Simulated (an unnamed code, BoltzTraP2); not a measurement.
## Band extrema and thermoelectric coefficients of LuAlP2 (invented, CuAu-ordered zincblende type)

How do electrons and holes move in LuAlP2 (invented, CuAu-ordered zincblende type)? Find the band edges, their curvature and the transport coefficients against doping.

Main program and level: unnamed code; DFT PBEsol, scalar-relativistic, plane waves, PAW.

## Step 1: Set-up

Symmetry: P-4m2, No. 115, tetragonal system. The conventional cell has a = 4.311 Å, b = 4.311 Å, c = 6.097 Å, α = 90.00°, β = 90.00°, γ = 90.00°. Al has 4 P at 2.64 Å nearest. Nearest to Lu lie 4 P at 2.64 Å. Nearest to P lie 2 Al at 2.64 Å and 2 Lu at 2.64 Å. Farther neighbours are not listed.

Structure file:

```cif
data_structure
_symmetry_space_group_name_H-M 'P-4m2'
_symmetry_Int_Tables_number 115
_cell_length_a 4.3111
_cell_length_b 4.3111
_cell_length_c 6.0968
_cell_angle_alpha 90.000
_cell_angle_beta 90.000
_cell_angle_gamma 90.000
_cell_volume 113.31
loop_
_atom_site_label
_atom_site_type_symbol
_atom_site_symmetry_multiplicity
_atom_site_Wyckoff_symbol
_atom_site_fract_x
_atom_site_fract_y
_atom_site_fract_z
_atom_site_occupancy
Al1 Al 1 a 0.00000 0.00000 0.00000 1
Lu1 Lu 1 c 0.50000 0.50000 0.50000 1
P1 P 2 g 0.00000 0.50000 0.25000 1
```

## Step 2: A first look on a coarse mesh

A cheap first run: it tells metal from semiconductor and sets the mesh and the occupations of what follows.

Contents of input.yaml:

```yaml
crystal:
  lattice:
    - [4.3111, 0.0, 0.0]
    - [0.0, 4.3111, 0.0]
    - [0.0, 0.0, 6.09682]
  atoms:
    - { symbol: Al, position: [0.0, 0.0, 0.0] }
    - { symbol: Lu, position: [0.5, 0.5, 0.5] }
    - { symbol: P, position: [0.0, 0.5, 0.25] }
    - { symbol: P, position: [0.5, 0.0, 0.75] }
kpoints:
  mp_grid: { grid: [4, 4, 4] }
hamiltonian:
  xc: pbesol
scf:
  occupations: { method: gaussian, width: 0.1 }
output:
  forces: true
  stress: true
  eigenvalues: true
```

Command:

```sh
> dft run input.yaml --threads 2 --pin off --max-ram 5120MiB --backend cpu --events-out ev --progress --plain --runs-dir out
```

Numbers of over 12 decimals in the logs are rounded to 6 here.

The program printed:

```text
Engine: dft, x86_64-unknown-linux-gnu
Pseudopotentials: kind: paw
Pseudopotential: Al, paw, valence charge 3, recommended cutoff 420 eV (normal), Al.paw
Pseudopotential: Lu, paw, valence charge 25, recommended cutoff 420 eV (normal), Lu.paw
Pseudopotential: P, paw, valence charge 5, recommended cutoff 420 eV (normal), P.paw
Functional definition: PBEsol
  exchange = pbesol_x
  correlation = pbesol_c
Crystal: 4 atoms, lattice volume = 113.313 Å³
Basis set: ecut = 420 eV, 2173 PW (Γ), exchange–correlation on 60×60×90 points (8 copies of the dense FFT grid, shifted against one another)
Bands: 23, of which v1, the nominal top of the filled ones, is band 19 counted from 1 (18 counted from 0)
Symmetry: 8 space group operations
Space group: P-4m2 (ITA 115), of the structure as read, at distance tolerance 4.8e-5 Å
k-points: 18 of 64 (time reversal used)
Non-local potential: Al, projectors of the file, l = 0: 2, l = 1: 2, l = 2: 1
Non-local potential: Lu, projectors of the file, l = 0: 3, l = 1: 2, l = 2: 2, l = 3: 3
Non-local potential: P, projectors of the file, l = 0: 2, l = 1: 2, l = 2: 2
PAW form: soft (Blöchl's): semilocal exchange-correlation on the pseudo side does not see the compensation charge
PAW frozen core: Al, regenerated for the run's functional, and the local potential with it (the file was generated under x = pbe(κ = 0.804, μ = 0.219515), c = pbe(β = 0.066725))
PAW frozen core: Lu, regenerated for the run's functional, and the local potential with it (the file was generated under x = pbe(κ = 0.804, μ = 0.219515), c = pbe(β = 0.066725))
PAW frozen core: P, regenerated for the run's functional, and the local potential with it (the file was generated under x = pbe(κ = 0.804, μ = 0.219515), c = pbe(β = 0.066725))
PAW one-centre angular grid: Al, 110 points (default); XC on 64 Gauss nodes
PAW one-centre angular grid: Lu, 590 points (default); XC on 64 Gauss nodes
PAW one-centre angular grid: P, 110 points (default); XC on 64 Gauss nodes
Initial density: superposition of atomic densities (neutral atoms: chi_scale 0, normalization atom), corrected by the library's trained network
Initial wavefunctions: pseudopotential atomic-orbital guess
Functional: x = pbesol(κ = 0.804, μ = 0.123457), c = pbesol(β = 0.046)
SCF iter   1: F=—  HF=-16618.045073 eV  |F-HF|=—  |Δ(HF+E_count)|=         —  Δρ=3.06e-3  dr2=1.85e-2  ethr=1.77e-3  ⟨swp⟩=6.6  Hψ=2096  notcnv=0
preconditioner: auto → Resta (q_TF=auto, 2.274 Å⁻¹)  ε∞=9.2  [insulator: Δε(μ)=1.019 eV  Ē_g=6.653 eV  σ=0.100 eV  W_gap=1.00  n_scr=20 (ndim 8)  ℏωp=19.1 eV  f_vac=0.019  D(μ)=0.00/eV (n_scr^D=0)  ε∞_Penn≈9.2]
SCF iter   2: F=—  HF=-16618.042071 eV  |F-HF|=—  |Δ(HF+E_count)|=   3.00e-3  Δρ=1.62e-3  dr2=5.22e-3  ethr=4.88e-5  ⟨swp⟩=2.1  Hψ=777  notcnv=0
SCF iter   3: F=—  HF=-16618.041061 eV  |F-HF|=—  |Δ(HF+E_count)|=   1.01e-3  Δρ=3.53e-4  dr2=2.28e-4  ethr=1.37e-5  ⟨swp⟩=2.1  Hψ=669  notcnv=0
SCF iter   4: F=—  HF=-16618.041220 eV  |F-HF|=—  |Δ(HF+E_count)|=   1.59e-4  Δρ=2.94e-4  dr2=8.05e-5  ethr=6.00e-7  ⟨swp⟩=2.1  Hψ=766  notcnv=0
SCF iter   5: F=—  HF=-16618.041093 eV  |F-HF|=—  |Δ(HF+E_count)|=   1.27e-4  Δρ=7.80e-5  dr2=9.13e-6  ethr=2.12e-7  ⟨swp⟩=2.6  Hψ=794  notcnv=0
SCF iter   6: F=—  HF=-16618.041103 eV  |F-HF|=—  |Δ(HF+E_count)|=   9.53e-6  Δρ=2.34e-5  dr2=8.85e-7  ethr=2.40e-8  ⟨swp⟩=2.0  Hψ=684  notcnv=0
SCF iter   7: F=-16618.041103 eV  HF=-16618.041103 eV  |F-HF|=1.16e-10  |Δ(HF+E_count)|=   6.90e-7  Δρ=4.68e-6  dr2=2.87e-8  ethr=2.63e-10  ⟨swp⟩=5.4  Hψ=2428  notcnv=0
SCF 1 converged in 7 iterations: F = -16618.041103 eV  dr2 = 2.87e-8
  greatest PAW one-centre occupation: 0.998 electrons in one spin orbital (limit 2), on the Lu atom at site 1 (counted from 0), in its partial waves of l = 0
SCF converged after 7 iterations
Free energy (F): -16618.041103 eV
Harris-Foulkes:  -16618.041103 eV  (|F-HF|=1.16e-10)
Internal energy: -16618.041103 eV  (E = F + TS)
E sigma→0 (E₀):  -16618.041103 eV
Fermi energy:    5.336358 eV
--- Per-component energies (eV) ---
  E_band       = -189.299860
  E_kinetic    = 574.471266
  E_local      = -9367.007487  (includes V_loc(G=0)·N_el)
  E_nonlocal   = 660.182394
  E_hartree    = 4007.838279
  E_xc         = -374.027723
  E_vxc        = -403.012769  (∫ρ·V_xc dr)
  E_paw        = -8818.128768  (= ΣΔE_a)
  E_vpaw       = 330.381930  (= ΣTr[D̂ρ^β])
  E_aug_tail   = 0.000035  (compensation charges beyond the density's cutoff)
  E_ewald      = -3302.672599
  E_core_change = 1.303499  (= ΣΔE_core)
  E_smearing   = -0.000000  (= −TS)
  E_closure    = 0.000000  (closes the sum)
  Σ components = -16618.041103   (vs F -16618.041103, Δ=0.00e0)
--- Forces (eV/Å), atoms counted from 1 ---
  atom   1  Al    -0.00000000     0.00000000     0.00000000
  atom   2  Lu    -0.00000000     0.00000000     0.00000000
  atom   3  P     -0.00000000     0.00000000    -1.34909056
  atom   4  P      0.00000000     0.00000000     1.34909056
  max |Σ_I F_I| component: 2.22e-16 eV/Å
--- Stress (GPa, compression-positive) ---
       -6.467682       0.000000      -0.000000
        0.000000      -6.467682       0.000000
       -0.000000       0.000000      -6.790931
  P = ⅓ Tr σ = -6.5754 GPa (-65.754 kbar)
--- Band table (eV; the first three rows and the last of 18) ---
  k-point 0: bands = [... 15 lower, 3.9646, 4.1041, 4.3729, 4.3729, 5.9155, 6.8801, 8.1089, 8.9634]
  k-point 1: bands = [... 15 lower, 3.7761, 3.7761, 4.6232, 4.6232, 6.4240, 7.1300, 8.5066, 8.9871]
  k-point 2: bands = [... 15 lower, 3.6624, 3.6624, 4.8035, 4.8035, 7.4428, 7.4674, 8.1032, 8.6558]
  k-point 17: bands = [... 15 lower, 3.1440, 3.7091, 3.7091, 3.8034, 7.3720, 7.3720, 8.4601, 8.9402]
```

Elapsed: 1.7 s, on 2 threads of Intel Xeon Platinum 8488C (Sapphire Rapids), shared host; peak memory 0.4 GiB; 3.2 s of CPU time.

In the SCF lines HF is the Harris–Foulkes energy and dr2 the Hartree energy of the density residual, in eV; the loop may stop once dr2 is under the threshold and the program's other checks hold. Hψ counts applications of the Hamiltonian.

A gap read on the k-mesh alone can miss the band edges.

Numbers from this step:

```yaml
free_energy: -16618.0411 eV
pressure: -6.575 GPa
energy_per_atom: -4154.5103 eV
volume_per_atom: 28.33 Å³
vbm_k: 0, 0, -0.5
cbm_k: -0.5, -0.5, 0
gap_on_the_ground_state_mesh: 1.059 eV
direct_gap_on_the_ground_state_mesh: 1.184 eV
```

Force by atom:

```csv
atom,x (eV/Å),y (eV/Å),z (eV/Å),size
Al1,0.00,0.00,0.00,0.00
Lu2,0.00,0.00,0.00,0.00
P3,0.00,0.00,-1.35,1.35
P4,0.00,0.00,1.35,1.35
```

The cell starts stretched (-6.6 GPa), and the mesh shows a gap of 1.06 eV.

## Step 3: Rough relaxation

The start is far from rest, so a rough relaxation on the coarse mesh comes first.

Edit input.yaml of step 2 so:

```diff
@@ -11,3 +11,3 @@
 kpoints:
-  mp_grid: { grid: [4, 4, 4] }
+  mp_grid: { grid: [6, 6, 4] }
 hamiltonian:
@@ -20 +20,6 @@
   eigenvalues: true
+relax:
+  adjacent_minimum: "off"
+  f_tol: 0.05
+  max_steps: 80
+  cell: { stress_tol: 0.5 }
```

The program printed:

```text
[...]
Crystal: 4 atoms, lattice volume = 113.313 Å³
Basis set: ecut = 420 eV, 2173 PW (Γ), exchange–correlation on 60×60×90 points (8 copies of the dense FFT grid, shifted against one another)
Bands: 23, of which v1, the nominal top of the filled ones, is band 19 counted from 1 (18 counted from 0)
Symmetry: 8 space group operations
[...]
k-points: 30 of 144 (time reversal used)
[...]
SCF iter   1: F=—  HF=-16618.071513 eV  |F-HF|=—  |Δ(HF+E_count)|=         —  Δρ=3.12e-3  dr2=2.06e-2  ethr=1.77e-3  ⟨swp⟩=6.7  Hψ=3457  notcnv=0
[...]
SCF iter   8: F=-16618.066914 eV  HF=-16618.066914 eV  |F-HF|=2.55e-9  |Δ(HF+E_count)|=   3.21e-8  Δρ=2.05e-6  dr2=6.00e-9  ethr=2.63e-10  ⟨swp⟩=7.6  Hψ=4006  notcnv=0
SCF 1 converged in 8 iterations: F = -16618.066914 eV  dr2 = 6.00e-9
[...]
relax step   1: F+E_penalty+E_count = -16618.06691359 eV  Δ(F+E_penalty+E_count) = +0.000e0 eV  max|allowed force component| = 1.357e0 eV/Å  Δτ_max = 0.0000 Å  P = -6.592 GPa  Ω = 113.313 Å³  (8 SCF iters, dr2 threshold 1.00e-7 eV, accepted)
Crystal: 4 atoms, lattice volume = 101.371 Å³
Basis set: ecut = 420 eV, 1947 PW (Γ), exchange–correlation on 60×60×90 points (8 copies of the dense FFT grid, shifted against one another)
[...]
iter 1 solved again at ethr=4.14e-4 eV; its pass at ethr=3.10e-3 eV (dr2=1.57e-1 eV) is discarded
[...]
SCF iter   8: F=-16618.700436 eV  HF=-16618.700436 eV  |F-HF|=2.27e-8  |Δ(HF+E_count)|=   1.14e-7  Δρ=5.83e-6  dr2=5.73e-8  ethr=7.40e-10  ⟨swp⟩=5.2  Hψ=3013  notcnv=0
SCF 2 converged in 8 iterations: F = -16618.700436 eV  dr2 = 5.73e-8
relax step   2: F+E_penalty+E_count = -16618.70043583 eV  Δ(F+E_penalty+E_count) = -6.335e-1 eV  max|allowed force component| = 1.544e-1 eV/Å  Δτ_max = 0.1950 Å  P = -2.795 GPa  Ω = 101.371 Å³  energy of the carried Pulay correction = +2.273e-3 eV  (8 SCF iters, dr2 threshold 4.00e-7 eV, accepted)
Crystal: 4 atoms, lattice volume = 94.100 Å³
Basis set: ecut = 420 eV, 1835 PW (Γ), exchange–correlation on 60×60×90 points (8 copies of the dense FFT grid, shifted against one another)
[...]
SCF iter   7: F=-16618.736958 eV  HF=-16618.736958 eV  |F-HF|=1.69e-7  |Δ(HF+E_count)|=   1.77e-6  Δρ=1.22e-5  dr2=3.21e-7  ethr=1.05e-9  ⟨swp⟩=8.9  Hψ=4244  notcnv=0
SCF 3 converged in 7 iterations: F = -16618.736958 eV  dr2 = 3.21e-7
relax step   3: F+E_penalty+E_count = -16618.73695789 eV  Δ(F+E_penalty+E_count) = -3.652e-2 eV  max|allowed force component| = 7.167e-2 eV/Å  Δτ_max = 0.0113 Å  P = +2.365 GPa  Ω = 94.100 Å³  energy of the carried Pulay correction = +3.786e-3 eV  (7 SCF iters, dr2 threshold 4.00e-7 eV, accepted)
[...]
relax step   4: F+E_penalty+E_count = -16618.75995223 eV  Δ(F+E_penalty+E_count) = -2.299e-2 eV  max|allowed force component| = 1.675e-2 eV/Å  Δτ_max = 0.0027 Å  P = +0.005 GPa  Ω = 96.980 Å³  energy of the carried Pulay correction = +3.174e-3 eV  (7 SCF iters, dr2 threshold 4.00e-7 eV, accepted)
Basis set: ecut = 420 eV, 1907 PW (Γ), exchange–correlation on 54×54×80 points (8 copies of the dense FFT grid, shifted against one another)
[...]
SCF iter   5: F=-16618.758235 eV  HF=-16618.758235 eV  |F-HF|=1.50e-9  |Δ(HF+E_count)|=   4.08e-8  Δρ=2.10e-6  dr2=1.90e-9  ethr=1.05e-11  ⟨swp⟩=5.2  Hψ=3969  notcnv=0
SCF 5 converged in 5 iterations: F = -16618.758235 eV  dr2 = 1.90e-9
relax step   5: F+E_penalty+E_count = -16618.75823452 eV  Δ(F+E_penalty+E_count) = +1.718e-3 eV  max|allowed force component| = 1.626e-2 eV/Å  Δτ_max = 0.0000 Å  P = -0.016 GPa  Ω = 96.980 Å³  stress off target by 2.58e-1 GPa  SCF on the basis re-selected at this cell (its energy is not comparable with the rows above)  (5 SCF iters)
basis re-selected at this cell: Δ(F+E_penalty+E_count) = +1.718e-3 eV, ΔP = -0.020 GPa vs the last step (what re-selecting the basis moved, of the pressure what is left beyond the Pulay correction that the steps carried, after the strain that the cell walked since its last selection, with what the two solves' SCF thresholds leave and, on support functions, any second-order correction that the steps lacked; it is no measure of the basis error at this ecutwfc). The dense FFT grid was sized anew with the basis: this SCF ran on 27×27×40 points, the steps before it on 30×30×45, so part of this shift can come from that change (see relax.cell in the input reference). [rest of the remark cut]
SCF converged after 5 iterations
Free energy (F): -16618.758235 eV
[...]
Internal energy: -16618.758235 eV  (E = F + TS)
E sigma→0 (E₀):  -16618.758235 eV
Fermi energy:    7.098131 eV
[...]
--- Forces (eV/Å), atoms counted from 1 ---
  atom   1  Al     0.00000000     0.00000000     0.00000000
  atom   2  Lu     0.00000000     0.00000000     0.00000000
  atom   3  P     -0.00000000     0.00000000     0.01626257
  atom   4  P      0.00000000     0.00000000    -0.01626257
  max |Σ_I F_I| component: 9.71e-17 eV/Å
--- Stress (GPa, compression-positive) ---
       -0.152356      -0.000000       0.000000
       -0.000000      -0.152356       0.000000
        0.000000       0.000000       0.257820
  P = ⅓ Tr σ = -0.0156 GPa (-0.156 kbar)
--- Band table (eV; the first three rows and the last of 30) ---
  k-point 0: bands = [... 15 lower, 5.2020, 5.8268, 6.0886, 6.0886, 7.7791, 7.9378, 10.2085, 11.0005]
  k-point 1: bands = [... 15 lower, 5.0135, 5.2439, 6.3885, 6.3885, 8.0999, 8.5620, 10.4758, 11.0319]
  k-point 2: bands = [... 15 lower, 4.8816, 4.8816, 6.6451, 6.6451, 8.9216, 9.6082, 9.7856, 9.8931]
  k-point 29: bands = [... 15 lower, 4.8559, 4.9528, 5.0327, 5.0327, 8.7659, 8.7659, 9.7287, 11.2200]
--- Relaxed structure (4 steps of the walk, 4 accepted, 1 SCFs on fresh bases) ---
  F+E_penalty+E_count = -16618.75823452 eV   max|allowed force component| = 1.626e-2 eV/Å   (the final SCF, on the basis selected at the relaxed cell)
  cell:  # Å, volume = 96.9801 Å³
    - [4.038201, 0, 0]
    - [0, 4.038201, 0.0]
    - [0, 0.0, 5.947117]
  atoms:
    - { symbol: Al, position: [0, 0, -1.1381169042069845e-18] }
    - { symbol: Lu, position: [0.5, 0.5, 0.500000] }
    - { symbol: P, position: [0, 0.5, 0.219422] }
    - { symbol: P, position: [0.5, 0, 0.780578] }
```

It took 15 s on 2 threads; peak memory 0.47 GiB; 30 s of CPU time.

Relaxation path:

```csv
step,energy less that of the first step (eV),largest force component (eV/Å),pressure (GPa),volume (Å³)
1,0.0000,1.3566,-6.59,113.31
2,-0.6335,0.1544,-2.79,101.37
3,-0.6700,0.0717,2.36,94.10
4,-0.6930,0.0168,0.00,96.98
5*,-0.6913,0.0163,-0.02,96.98
```

Relaxation steps marked * repeat the geometry before them on a plane-wave basis chosen anew for their cell, so energy and pressure can jump there.

Forces are held to the 8 operations that the run works with; a distortion that breaks them can't arise in this run.

```csv
"conventional cell, symmetrised",before,after,change
a (Å),4.311,4.038,-6.3 %
b (Å),4.311,4.038,-6.3 %
c (Å),6.097,5.947,-2.5 %
volume (Å³/atom),28.33,24.25,-14.4 %
```

The atoms that moved most (Å, as changes of fractional coordinates times the final cell):

```csv
atom,dx,dy,dz,length
P3,0.000,0.000,-0.182,0.182
P4,0.000,0.000,0.182,0.182
```

The relaxed structure:

```cif
data_structure
_symmetry_space_group_name_H-M 'P 1'
_symmetry_Int_Tables_number 1
_cell_length_a 4.0382
_cell_length_b 4.0382
_cell_length_c 5.9471
_cell_angle_alpha 90.000
_cell_angle_beta 90.000
_cell_angle_gamma 90.000
_cell_volume 96.98
loop_
_atom_site_label
_atom_site_type_symbol
_atom_site_fract_x
_atom_site_fract_y
_atom_site_fract_z
_atom_site_occupancy
Al1 Al 0.00000 0.00000 0.00000 1
Lu2 Lu 0.50000 0.50000 0.50000 1
P3 P 0.00000 0.50000 0.21942 1
P4 P 0.50000 0.00000 0.78058 1
```

This step gave:

```
free energy                         : -16618.7582 eV
pressure                            : -0.01563 GPa
energy per atom                     : -4154.6896 eV
volume per atom                     : 24.25 Å³
gap on the ground-state mesh        : 0.8986 eV
direct gap on the ground-state mesh : 1.030 eV
```

The relaxation ends with a largest force component of 0.016 eV/Å and a pressure of -0.02 GPa.

## Step 4: Relaxing the structure

Gaps and masses hang on the geometry, which is therefore relaxed at this level first.

Contents of input.yaml:

```yaml
crystal:
  lattice:
    - [4.0382011894, 0.0, 0.0]
    - [0.0, 4.0382011894, 0.0]
    - [0.0, 0.0, 5.9471172683]
  atoms:
    - { symbol: Al, position: [0.0, 0.0, 0.0] }
    - { symbol: Lu, position: [0.5, 0.5, 0.5] }
    - { symbol: P, position: [0.0, 0.5, 0.219422325] }
    - { symbol: P, position: [0.5, 0.0, 0.780577675] }
kpoints:
  mp_grid: { grid: [8, 8, 6] }
hamiltonian:
  xc: pbesol
scf:
  occupations: { method: gaussian, width: 0.02 }
output:
  forces: true
  stress: true
  eigenvalues: true
relax:
  adjacent_minimum: "off"
  f_tol: 0.005
  max_steps: 80
  cell: { stress_tol: 0.05 }
```

The program printed:

```text
[...]
Crystal: 4 atoms, lattice volume = 96.980 Å³
Basis set: ecut = 420 eV, 1907 PW (Γ), exchange–correlation on 54×54×80 points (8 copies of the dense FFT grid, shifted against one another)
Bands: 23, of which v1, the nominal top of the filled ones, is band 19 counted from 1 (18 counted from 0)
Symmetry: 8 space group operations
[...]
k-points: 60 of 384 (time reversal used)
[...]
--- Relaxed structure (4 steps of the walk, 4 accepted, 1 SCFs on fresh bases) ---
[...]
cell:  # Å, volume = 96.8768 Å³
    - [4.022109, 0.0, 0]
    - [0.0, 4.022109, 0.0]
    - [0, 0.0, 5.988418]
  atoms:
    - { symbol: Al, position: [0, 0.0, 0] }
    - { symbol: Lu, position: [0.5, 0.5, 0.500000] }
    - { symbol: P, position: [0, 0.5, 0.219731] }
    - { symbol: P, position: [0.5, 0.0, 0.780269] }
[key lines of the parts left out:]
SCF converged after 5 iterations
Free energy (F): -16618.762921 eV
Fermi energy:    7.095996 eV
P = ⅓ Tr σ = -0.0002 GPa (-0.002 kbar)
```

It took 24 s on 2 threads; peak memory 0.5 GiB.

Step by step:

```csv
step,energy less that of the first step (eV),largest force component (eV/Å),pressure (GPa),volume (Å³)
1,0.0000,0.0173,-0.02,96.98
2,-0.0010,0.0143,0.00,96.90
3,-0.0010,0.0057,-0.04,96.92
4,-0.0011,0.0003,0.00,96.88
5*,-0.0011,0.0003,0.00,96.88
```

Relaxation steps marked * repeat the geometry before them on a plane-wave basis chosen anew for their cell, so energy and pressure can jump there.

The run keeps the 8 symmetry operations that it works with, so distortions that break them were not tested.

```csv
"conventional cell, symmetrised",before,after,change
a (Å),4.038,4.022,-0.4 %
b (Å),4.038,4.022,-0.4 %
c (Å),5.947,5.988,+0.7 %
volume (Å³/atom),24.25,24.22,-0.1 %
```

Final coordinates:

```xyz
4
Lattice="4.0221 0.0000 0.0000 0.0000 4.0221 0.0000 0.0000 0.0000 5.9884" Properties=species:S:1:pos:R:3 pbc="T T T"
Al    0.0000    0.0000    0.0000
Lu    2.0111    2.0111    2.9942
P     0.0000    2.0111    1.3158
P     2.0111    0.0000    4.6726
```

This step gave:

```yaml
free_energy: -16618.7629 eV
pressure: -2.26e-4 GPa
energy_per_atom: -4154.6907 eV
volume_per_atom: 24.22 Å³
gap_on_the_ground_state_mesh: 0.8359 eV
direct_gap_on_the_ground_state_mesh: 1.005 eV
```

The relaxation ends with a largest force component of 2.5e-4 eV/Å and a pressure of 0.00 GPa.

(Part 1 of 3 ends here.)

[Launcher and loader lines and one remark on files are left out of these logs.]

[Logs are printed without paths, hosts, clocks, repeated set-up lines and the standing remarks that a program may print on its own settings, such as how far it seeks lower states.]

[Hosts, paths, dates, database ids (printed as entryN), source tags and the programs' standing remarks are cut or masked in the printed files.]
